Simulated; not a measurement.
## LiBr (001) on SrNbO3(001): work function and capacitance

Aim: how a film of LiBr (001) changes the work function of SrNbO3(001), and how thick it looks to a field.

Program: an electronic-structure code. Level of theory: plane-wave DFT, PBE-D3(BJ), built-in PAW. Results are calculated unless marked as measured.

### 1. Starting point

The cell holds 15 atoms: 3 Sr, 9 O and 3 Nb. Its edges and angles: a = 3.889 Å, b = 3.889 Å, c = 28.320 Å, α = 90.0°, β = 90.0°, γ = 90.0°. Vacuum lies along c.

### 2. The bare metal

The metal alone, strained to the film's lattice, gives the work function from which the change is counted. The dipole correction removes the false field that a one-sided slab makes across the periodic vacuum, so each face gets a flat vacuum level of its own.

The input, input.yaml:

```yaml
crystal:
  lattice:
    - [3.8890873, 0.0, 0.0]
    - [0.0, 3.8890873, 0.0]
    - [0.0, 0.0, 28.3197398802]
  atoms:
    - { symbol: Sr, position: [0.0, 0.0, 0.3177995292] }
    - { symbol: O, position: [0.5, 0.5, 0.3177995292] }
    - { symbol: Nb, position: [0.5, 0.5, 0.3906797175] }
    - { symbol: O, position: [0.0, 0.5, 0.3906797175] }
    - { symbol: O, position: [0.5, 0.0, 0.3906797175] }
    - { symbol: Sr, position: [0.0, 0.0, 0.4635599058] }
    - { symbol: O, position: [0.5, 0.5, 0.4635599058] }
    - { symbol: Nb, position: [0.5, 0.5, 0.5364400942] }
    - { symbol: O, position: [0.0, 0.5, 0.5364400942] }
    - { symbol: O, position: [0.5, 0.0, 0.5364400942] }
    - { symbol: Sr, position: [0.0, 0.0, 0.6093202825] }
    - { symbol: O, position: [0.5, 0.5, 0.6093202825] }
    - { symbol: Nb, position: [0.5, 0.5, 0.6822004708] }
    - { symbol: O, position: [0.0, 0.5, 0.6822004708] }
    - { symbol: O, position: [0.5, 0.0, 0.6822004708] }
kpoints:
  mp_grid: { grid: [10, 10, 1] }
hamiltonian:
  xc: pbe
  dispersion: d3bj
scf:
  occupations: { method: fermi_dirac, width: 0.1 }
  convergence: { dr2_threshold: 1.0e-09 }
efield:
  axis: 3
  dipole_correction: true
  ramp_position: 0.97
  ramp_width: 0.06
relax:
  f_tol: 0.01
  max_steps: 90
  constraints: [{ sites: [0, 1, 2, 3, 4, 5, 6] }]
output:
  write_potential: true
  write_density: true
  volumetric_format: npy
```

Run with:

```
dft run input.yaml --threads 4 --pin off --max-ram 12288MiB --backend cpu --events-out ev --progress --plain --runs-dir out
```

Numbers of over 12 decimals in the logs are rounded to 6 here.

The log of the run:

```text
Engine: dft, aarch64-unknown-linux-gnu
Pseudopotentials: kind: paw
Pseudopotential: Sr, paw, valence charge 10, recommended cutoff 420 eV (normal), Sr.paw
Pseudopotential: O, paw, valence charge 6, recommended cutoff 420 eV (normal), O.paw
Pseudopotential: Nb, paw, valence charge 13, recommended cutoff 420 eV (normal), Nb.paw
Functional definition: PBE
  parameter kappa = 0.804
  parameter beta = 0.066725
  exchange = pbe_x(kappa = kappa, mu = beta*pi^2/3)
  correlation = pbe_c(beta = beta)
Crystal: 15 atoms, lattice volume = 428.336 Å³
Basis set: ecut = 420 eV, 8463 PW (Γ), exchange–correlation on 54×54×384 points (8 copies of the dense FFT grid, shifted against one another)
Bands: 77, of which v1, the nominal top of the filled ones, is band 62 counted from 1 (61 counted from 0)
Symmetry: 8 space group operations
Space group: P4mm (ITA 99), of the structure as read, at distance tolerance 7.5e-5 Å
k-points: 21 of 100
Non-local potential: Sr, projectors of the file, l = 0: 3, l = 1: 2, l = 2: 2
Non-local potential: O, projectors of the file, l = 0: 2, l = 1: 2, l = 2: 1
Non-local potential: Nb, projectors of the file, l = 0: 3, l = 1: 2, l = 2: 2, l = 3: 1
PAW form: soft (Blöchl's): semilocal exchange-correlation on the pseudo side does not see the compensation charge
PAW one-centre angular grid: Sr, 110 points (default); XC on 64 Gauss nodes
PAW one-centre angular grid: O, 110 points (default); XC on 64 Gauss nodes
PAW one-centre angular grid: Nb, 590 points (default); XC on 64 Gauss nodes
Initial density: superposition of atomic densities (neutral atoms: chi_scale 0, normalization atom), corrected by the library's trained network
Initial wavefunctions: pseudopotential atomic-orbital guess
Functional: x = pbe(κ = 0.804, μ = 0.219515), c = pbe(β = 0.066725)
SCF iter   1: F=—  HF=-29417.073169 eV  |F-HF|=—  |Δ(HF+E_count)|=         —  Δρ=7.19e-3  dr2=4.71e0  ethr=1.77e-3  p=-0.109 e·Å  D=-4.59e-2 V/Å  ΔV_dip=1.30 eV  dr2_dipole=2.76e0  V_vac-E_F(+/−)=3.29/1.99 eV  ⟨swp⟩=14.1  Hψ=10340  notcnv=0
efield: sawtooth ramp at fractional position 0.9700 (set: `efield.ramp_position`, or a place that a band, a saddle search or an elastic batch's reference lends), width 0.0600; the density the first Hamiltonian is built on has a dipole p = -0.109 e·Å; the dipole correction subtracts the counter field D = -4.59e-2 V/Å, which shifts the + side's vacuum level by +1.30 eV against the − side's; the planar-averaged density in the ramp window peaks in size at 2.5e-5 e/Å³
preconditioner: auto → LDOS  [metal: Δε(μ)=0.016 eV  Ē_g=12.919 eV  σ=0.100 eV  W_gap=0.04  n_scr=70 (ndim 8)  ℏωp=17.3 eV  f_vac=0.524  D(μ)=5.56/eV (n_scr^D=12)  β→1.0]
SCF iter   2: F=—  HF=-29416.952702 eV  |F-HF|=—  |Δ(HF+E_count)|=   1.20e-1  Δρ=2.88e-3  dr2=1.73e-1  ethr=1.77e-3  p=0.036 e·Å  D=1.54e-2 V/Å  ΔV_dip=-0.44 eV  dr2_dipole=5.22e-2  V_vac-E_F(+/−)=1.77/2.21 eV  ⟨swp⟩=4.4  Hψ=2521  notcnv=0  defer=15
SCF iter   3: F=—  HF=-29416.945585 eV  |F-HF|=—  |Δ(HF+E_count)|=   7.12e-3  Δρ=1.29e-3  dr2=3.27e-2  ethr=1.40e-4  p=0.004 e·Å  D=1.81e-3 V/Å  ΔV_dip=-0.05 eV  dr2_dipole=1.64e-2  V_vac-E_F(+/−)=2.16/2.21 eV  ⟨swp⟩=4.1  Hψ=3043  notcnv=0  defer=13
SCF iter   4: F=—  HF=-29416.943148 eV  |F-HF|=—  |Δ(HF+E_count)|=   2.44e-3  Δρ=3.12e-4  dr2=2.74e-3  ethr=2.66e-5  p=0.012 e·Å  D=4.97e-3 V/Å  ΔV_dip=-0.14 eV  dr2_dipole=1.10e-3  V_vac-E_F(+/−)=2.09/2.23 eV  ⟨swp⟩=2.2  Hψ=2455  notcnv=0  defer=10
SCF iter   5: F=—  HF=-29416.943250 eV  |F-HF|=—  |Δ(HF+E_count)|=   1.02e-4  Δρ=2.38e-4  dr2=2.86e-4  ethr=2.23e-6  p=0.016 e·Å  D=6.62e-3 V/Å  ΔV_dip=-0.19 eV  dr2_dipole=3.14e-5  V_vac-E_F(+/−)=2.05/2.24 eV  ⟨swp⟩=2.0  Hψ=2207  notcnv=0  defer=10
SCF iter   6: F=—  HF=-29416.943253 eV  |F-HF|=—  |Δ(HF+E_count)|=   3.76e-6  Δρ=5.46e-5  dr2=4.22e-5  ethr=2.33e-7  p=0.016 e·Å  D=6.74e-3 V/Å  ΔV_dip=-0.19 eV  dr2_dipole=3.16e-6  V_vac-E_F(+/−)=2.06/2.25 eV  ⟨swp⟩=2.1  Hψ=2526  notcnv=0  defer=10
SCF iter   7: F=—  HF=-29416.945145 eV  |F-HF|=—  |Δ(HF+E_count)|=   1.89e-3  Δρ=3.70e-5  dr2=1.08e-5  ethr=3.43e-8  p=0.017 e·Å  D=6.99e-3 V/Å  ΔV_dip=-0.20 eV  dr2_dipole=5.35e-7  V_vac-E_F(+/−)=2.06/2.26 eV  ⟨swp⟩=2.3  Hψ=2961  notcnv=0  defer=10
SCF iter   8: F=—  HF=-29416.944678 eV  |F-HF|=—  |Δ(HF+E_count)|=   4.66e-4  Δρ=2.37e-5  dr2=3.11e-6  ethr=8.80e-9  p=0.017 e·Å  D=7.30e-3 V/Å  ΔV_dip=-0.21 eV  dr2_dipole=3.20e-7  V_vac-E_F(+/−)=2.06/2.27 eV  ⟨swp⟩=2.6  Hψ=2635  notcnv=0  defer=11
SCF iter   9: F=—  HF=-29416.944680 eV  |F-HF|=—  |Δ(HF+E_count)|=   1.06e-6  Δρ=1.08e-5  dr2=1.36e-6  ethr=2.53e-9  p=0.018 e·Å  D=7.50e-3 V/Å  ΔV_dip=-0.21 eV  dr2_dipole=2.91e-8  V_vac-E_F(+/−)=2.06/2.27 eV  ⟨swp⟩=2.7  Hψ=2649  notcnv=0  defer=11
SCF iter  10: F=—  HF=-29416.944680 eV  |F-HF|=—  |Δ(HF+E_count)|=   2.02e-7  Δρ=3.54e-6  dr2=2.42e-7  ethr=1.10e-9  p=0.018 e·Å  D=7.57e-3 V/Å  ΔV_dip=-0.21 eV  dr2_dipole=6.47e-9  V_vac-E_F(+/−)=2.06/2.27 eV  ⟨swp⟩=2.3  Hψ=2191  notcnv=0  defer=11
SCF iter  11: F=—  HF=-29416.944680 eV  |F-HF|=—  |Δ(HF+E_count)|=   3.00e-8  Δρ=1.65e-6  dr2=1.50e-8  ethr=1.97e-10  p=0.018 e·Å  D=7.61e-3 V/Å  ΔV_dip=-0.22 eV  dr2_dipole=7.89e-11  V_vac-E_F(+/−)=2.06/2.27 eV  ⟨swp⟩=2.5  Hψ=2211  notcnv=0  defer=11
SCF iter  12: F=—  HF=-29416.944680 eV  |F-HF|=—  |Δ(HF+E_count)|=   6.76e-9  Δρ=4.56e-7  dr2=1.04e-9  ethr=1.22e-11  p=0.018 e·Å  D=7.61e-3 V/Å  ΔV_dip=-0.22 eV  dr2_dipole=1.02e-10  V_vac-E_F(+/−)=2.06/2.27 eV  ⟨swp⟩=2.6  Hψ=2744  notcnv=0  defer=11
SCF iter  13: F=-29416.944680 eV  HF=-29416.944680 eV  |F-HF|=8.04e-10  |Δ(HF+E_count)|=   4.68e-9  Δρ=1.69e-7  dr2=1.86e-10  ethr=1.00e-12  p=0.018 e·Å  D=7.61e-3 V/Å  ΔV_dip=-0.22 eV  dr2_dipole=5.23e-12  V_vac-E_F(+/−)=2.06/2.27 eV  ⟨swp⟩=9.4  Hψ=10380  notcnv=0
WARN: efield: at this solve's end the planar-averaged density reaches 1.41e-5 e/Å³ inside the ramp window [0.9347, 0.0653] (bound 1e-5 e/Å³); by the running means of the window's planes the mean density over a ramp is at most 1.32e-5 e/Å³, which is held to the bound (the quickstart, § The vacuum guard, A window that rings); the window's nearer edge stands 7.15 Å from this solve's nearest atom along the axis. Its work [...]
SCF 1 converged in 13 iterations: F = -29416.944680 eV  dr2 = 1.86e-10
  greatest PAW one-centre occupation: 0.999 electrons in one spin orbital (limit 2), on the Nb atom at site 2 (counted from 0), in its partial waves of l = 0
[...]
efield: sawtooth ramp at fractional position 0.9700 (set: `efield.ramp_position`, or a place that a band, a saddle search or an elastic batch's reference lends), width 0.0600; the density the first Hamiltonian is built on has a dipole p = 0.026 e·Å; the dipole correction subtracts the counter field D = 1.09e-2 V/Å, which shifts the + side's vacuum level by -0.31 eV against the − side's; the planar-averaged density in the ramp window peaks in size at 1.3e-5 e/Å³
preconditioner: auto → LDOS  [metal: Δε(μ)=0.019 eV  Ē_g=12.959 eV  σ=0.100 eV  W_gap=0.05  n_scr=70 (ndim 8)  ℏωp=17.3 eV  f_vac=0.529  D(μ)=5.72/eV (n_scr^D=14)  β→1.0]
SCF iter   2: F=—  HF=-29417.040887 eV  |F-HF|=—  |Δ(HF+E_count)|=   3.28e-4  Δρ=2.42e-4  dr2=4.95e-4  ethr=1.56e-6  p=0.024 e·Å  D=1.01e-2 V/Å  ΔV_dip=-0.29 eV  dr2_dipole=1.44e-4  V_vac-E_F(+/−)=2.00/2.28 eV  ⟨swp⟩=2.0  Hψ=2560  notcnv=0  defer=14
SCF iter   3: F=—  HF=-29417.040831 eV  |F-HF|=—  |Δ(HF+E_count)|=   5.57e-5  Δρ=6.78e-5  dr2=7.96e-5  ethr=4.02e-7  p=0.024 e·Å  D=1.03e-2 V/Å  ΔV_dip=-0.29 eV  dr2_dipole=1.95e-5  V_vac-E_F(+/−)=1.99/2.28 eV  ⟨swp⟩=2.0  Hψ=2725  notcnv=0  defer=14
SCF iter   4: F=—  HF=-29417.042826 eV  |F-HF|=—  |Δ(HF+E_count)|=   1.99e-3  Δρ=3.78e-5  dr2=1.16e-5  ethr=6.47e-8  p=0.024 e·Å  D=1.02e-2 V/Å  ΔV_dip=-0.29 eV  dr2_dipole=2.30e-6  V_vac-E_F(+/−)=1.99/2.28 eV  ⟨swp⟩=2.3  Hψ=2807  notcnv=0  defer=14
SCF iter   5: F=—  HF=-29417.042811 eV  |F-HF|=—  |Δ(HF+E_count)|=   1.58e-5  Δρ=1.03e-5  dr2=5.94e-7  ethr=9.42e-9  p=0.024 e·Å  D=1.01e-2 V/Å  ΔV_dip=-0.29 eV  dr2_dipole=2.77e-8  V_vac-E_F(+/−)=1.99/2.28 eV  ⟨swp⟩=2.0  Hψ=2727  notcnv=0  defer=14
SCF iter   6: F=—  HF=-29417.042347 eV  |F-HF|=—  |Δ(HF+E_count)|=   4.64e-4  Δρ=4.77e-6  dr2=9.67e-8  ethr=4.83e-10  p=0.024 e·Å  D=1.01e-2 V/Å  ΔV_dip=-0.29 eV  dr2_dipole=1.83e-9  V_vac-E_F(+/−)=2.00/2.28 eV  ⟨swp⟩=2.3  Hψ=2568  notcnv=0  defer=14
SCF iter   7: F=—  HF=-29417.042347 eV  |F-HF|=—  |Δ(HF+E_count)|=   1.37e-8  Δρ=9.99e-7  dr2=7.30e-9  ethr=7.87e-11  p=0.024 e·Å  D=1.01e-2 V/Å  ΔV_dip=-0.29 eV  dr2_dipole=1.53e-9  V_vac-E_F(+/−)=2.00/2.28 eV  ⟨swp⟩=2.2  Hψ=2553  notcnv=0  defer=14
SCF iter   8: F=-29417.042347 eV  HF=-29417.042347 eV  |F-HF|=1.31e-9  |Δ(HF+E_count)|=   3.63e-9  Δρ=3.72e-7  dr2=9.85e-10  ethr=1.00e-12  p=0.024 e·Å  D=1.01e-2 V/Å  ΔV_dip=-0.29 eV  dr2_dipole=8.96e-12  V_vac-E_F(+/−)=2.00/2.28 eV  ⟨swp⟩=10.3  Hψ=11351  notcnv=0
WARN: efield: at this solve's end the planar-averaged density reaches 1.27e-5 e/Å³ inside the ramp window [0.9347, 0.0653] (bound 1e-5 e/Å³); the window's nearer edge stands 7.15 Å from this solve's nearest atom along the axis. Its work functions, free energy, forces, stress, dipole, levels and responses can be off, and this figure does not tell by how much. A short vacuum, a low `basis.ecutwfc` or `basis.ecutrho_ratio` and negative occupations (`scf.occupations.method`) can put density there. See the manual's quickstart, § The vacuum guard
SCF 5 converged in 8 iterations: F = -29417.042347 eV  dr2 = 9.85e-10
relax step   5: F+E_penalty+E_count = -29417.04234698 eV  Δ(F+E_penalty+E_count) = -5.120e-4 eV  max|allowed force component| = 5.481e-3 eV/Å  Δτ_max = 0.0065 Å  (8 SCF iters, accepted)
NSCF: frozen V_eff on 21 k-points
the band table was solved once a step of the walk had ended and its energy, with any forces and stress, was formed, with the checks that follow a solve (8864 applications of the Hamiltonian). They found nothing against the state; the energy, forces and stress were not computed again (output.eigenvalues in the input reference)
WARN: The output density's exchange-correlation potential varies sharply where the density is thin. Do not read a vacuum level from v_tot or v_xc, or from such a field of the output density. On a cell that repeats whose density bears no net charge and no dipole along the vacuum's axis use v_es (v_loc + v_h of the components); under efield.dipole_correction with no amplitude use v_es + v_field, which holds any externa [...]
SCF converged after 8 iterations
Free energy (F): -29417.042347 eV
Harris-Foulkes:  -29417.042347 eV  (|F-HF|=1.31e-9)
Internal energy: -29416.866217 eV  (E = F + TS)
E sigma→0 (E₀):  -29416.954282 eV
Entropy (-TS):   -0.176130 eV (-11.742 meV/atom)
Fermi energy:    5.161689 eV
Dipole field:    D = 0.010097 V/Å  (p = 0.023900 e·Å, saw-weighted, corrected)
Work function:   Φ+ = 1.9956 eV   Φ− = 2.2815 eV
Levels:          The Fermi level and band energies are counted from a zero that moves with the ramp; work functions are not
Vacuum region:   at the solve's end the planar-averaged density reaches 1.27e-5 e/Å³ inside the ramp window [0.9347, 0.0653] (bound 1e-5 e/Å³)
--- Per-component energies (eV) ---
  E_band       = -1533.628260
  E_kinetic    = 3523.466183
  E_local      = -145584.936474  (includes V_loc(G=0)·N_el)
  E_nonlocal   = 1388.628853
  E_hartree    = 70945.440854
  E_xc         = -1721.703478
  E_vxc        = -1986.991884  (∫ρ·V_xc dr)
  E_paw        = -18725.553317  (= ΣΔE_a)
  E_vpaw       = -764.427547  (= ΣTr[D̂ρ^β])
  E_aug_tail   = 0.022048  (compensation charges beyond the density's cutoff)
  E_efield     = 0.000121  (sawtooth field / dipole correction)
  E_vefield    = -0.267453  (∫n·V_field dr)
  E_ewald      = 60761.145829
  E_disp       = -3.376836  (pairwise vdW)
  E_smearing   = -0.176130  (= −TS)
  E_closure    = -0.000000  (closes the sum)
  Σ components = -29417.042347   (vs F -29417.042347, Δ=0.00e0)
--- Forces (eV/Å), atoms counted from 1 ---
  atom   1  Sr     0.00000000     0.00000000     0.39413288
  atom   2  O     -0.00000000     0.00000000    -0.12239542
  atom   3  Nb    -0.00000000    -0.00000000    -0.65976079
  atom   4  O      0.00000000    -0.00000000     0.13786384
  atom   5  O      0.00000000     0.00000000     0.13786384
  atom   6  Sr     0.00000000    -0.00000000     0.09870771
  atom   7  O      0.00000000    -0.00000000     0.00244802
  atom   8  Nb    -0.00000000     0.00000000    -0.00174387
  atom   9  O      0.00000000    -0.00000000     0.00548083
  atom  10  O     -0.00000000     0.00000000     0.00548083
  atom  11  Sr    -0.00000000     0.00000000    -0.00008212
  atom  12  O      0.00000000     0.00000000     0.00509529
  atom  13  Nb     0.00000000     0.00000000     0.00014586
  atom  14  O      0.00000000     0.00000000    -0.00162667
  atom  15  O     -0.00000000    -0.00000000    -0.00162667
  max |Σ_I F_I| component: 1.64e-5 eV/Å
--- Band table (eV; the first three rows and the last of 21) ---
  k-point 0: bands = [... 58 lower, 1.2841, 1.2841, 3.9931, 4.1183, 4.1183, 4.1424, 4.4156, 4.9538, ... 11 higher]
  k-point 1: bands = [... 58 lower, 1.1769, 1.2213, 4.1354, 4.3097, 4.3673, 4.4444, 4.7249, 5.0226, ... 11 higher]
  k-point 2: bands = [... 58 lower, 1.0572, 1.2525, 4.2046, 5.0197, 5.0533, 5.0560, 5.2076, 5.3062, ... 11 higher]
  k-point 20: bands = [... 58 lower, 1.4531, 2.0077, 6.8391, 7.0540, 7.0540, 7.1997, 7.1997, 7.4372, ... 11 higher]
--- Relaxed structure (5 steps of the walk, 5 accepted, 0 SCFs on fresh bases) ---
  F+E_penalty+E_count = -29417.04234698 eV   max|allowed force component| = 5.481e-3 eV/Å
  atoms:
    - { symbol: Sr, position: [0.0, 0.0, 0.317800] }
    - { symbol: O, position: [0.5, 0.5, 0.317800] }
    - { symbol: Nb, position: [0.5, 0.5, 0.390680] }
    - { symbol: O, position: [0.0, 0.5, 0.390680] }
    - { symbol: O, position: [0.5, 0.0, 0.390680] }
    - { symbol: Sr, position: [0.0, 0.0, 0.463560] }
    - { symbol: O, position: [0.5, 0.5, 0.463560] }
    - { symbol: Nb, position: [0.5, 0.5, 0.536067] }
    - { symbol: O, position: [-3.04831237883059e-19, 0.5, 0.536225] }
    - { symbol: O, position: [0.5, 0, 0.536225] }
    - { symbol: Sr, position: [3.0696684845499545e-18, 0, 0.611490] }
    - { symbol: O, position: [0.5, 0.5, 0.609004] }
    - { symbol: Nb, position: [0.5, 0.5, 0.678615] }
    - { symbol: O, position: [-1.5823690761236183e-18, 0.5, 0.681082] }
    - { symbol: O, position: [0.5, 0.0, 0.681082] }
```

Elapsed: 1.8 min, on 4 threads of Arm Neoverse V1, shared host; peak memory 1.3 GiB.

This run has no spin polarisation although its electron count is odd.

Step by step:

```
step  energy less that of the first step (eV)  largest force component (eV/Å)
   1                                   0.0000                          1.8090
   2                                  -0.0597                          0.5711
   3                                  -0.0957                          0.0953
   4                                  -0.0972                          0.0761
   5                                  -0.0977                          0.0055
```

Forces are held to the 8 operations that the run works with; a distortion that breaks them can't arise in this run.

The atoms that moved most (Å):

```
atom     dx     dy      dz  length
Nb13  0.000  0.000  -0.102   0.102
Sr11  0.000  0.000   0.061   0.061
 O15  0.000  0.000  -0.032   0.032
 O14  0.000  0.000  -0.032   0.032
 Nb8  0.000  0.000  -0.011   0.011
 O12  0.000  0.000  -0.009   0.009
 O10  0.000  0.000  -0.006   0.006
  O9  0.000  0.000  -0.006   0.006
```

The relaxed structure:

```cif
data_structure
_symmetry_space_group_name_H-M 'P 1'
_symmetry_Int_Tables_number 1
_cell_length_a 3.8891
_cell_length_b 3.8891
_cell_length_c 28.3197
_cell_angle_alpha 90.000
_cell_angle_beta 90.000
_cell_angle_gamma 90.000
_cell_volume 428.34
loop_
_atom_site_label
_atom_site_type_symbol
_atom_site_fract_x
_atom_site_fract_y
_atom_site_fract_z
_atom_site_occupancy
Sr1 Sr 0.00000 0.00000 0.31780 1
O2 O 0.50000 0.50000 0.31780 1
Nb3 Nb 0.50000 0.50000 0.39068 1
O4 O 0.00000 0.50000 0.39068 1
O5 O 0.50000 0.00000 0.39068 1
Sr6 Sr 0.00000 0.00000 0.46356 1
O7 O 0.50000 0.50000 0.46356 1
Nb8 Nb 0.50000 0.50000 0.53607 1
O9 O 0.00000 0.50000 0.53622 1
O10 O 0.50000 0.00000 0.53622 1
Sr11 Sr 0.00000 0.00000 0.61149 1
O12 O 0.50000 0.50000 0.60900 1
Nb13 Nb 0.50000 0.50000 0.67861 1
O14 O 0.00000 0.50000 0.68108 1
O15 O 0.50000 0.00000 0.68108 1
```

This step gave:

```yaml
energy_at_zero_smearing: -29416.9543 eV
work_function_upper_face: 1.996 eV
work_function_lower_face: 2.282 eV
dipole_along_the_normal: 0.02390 e·Å
step_between_the_vacuum_levels: -0.2859 eV
```

Running mean over 4.128 and then 2.75 Å of the planar mean; the ramp of the sawtooth is left out. Electron's electrostatic potential energy less the Fermi level against z:

```
z (Å)  electron's electrostatic potential energy less the Fermi level (eV)
    4                                                                 2.18
    5                                                                 1.93
    6                                                                0.729
    7                                                                -1.55
    8                                                                -4.55
    9                                                                -7.46
   10                                                                -9.59
   11                                                                -10.5
   12                                                                -10.6
   13                                                                -10.6
   14                                                                -10.6
   15                                                                -10.5
   16                                                                -10.6
   17                                                                -10.6
   18                                                                -10.1
   19                                                                -8.05
   20                                                                -5.28
   21                                                                -1.92
   22                                                                0.442
   23                                                                 1.81
   24                                                                 1.98
   25                                                                 2.00
```

The relaxation took 5 steps and lowered the energy by 0.098 eV; the largest force on the free atoms ends at 0.0055 eV/Å.

The work function of the upper face is 2.00 eV.

[end of part 1 of 5]

[Logs are printed without paths, hosts, clocks, repeated set-up lines and the standing remarks that a program may print on its own settings, such as how far it seeks lower states.]

[Hosts, paths, dates, database ids (printed as entryN), source tags and the programs' standing remarks are cut or masked in the printed files.]

[Maps of the electrostatic potential energy from the program leave out the sawtooth potential of an applied field or a dipole correction, so their vacuum need not be flat; planar profiles and work functions include it.]
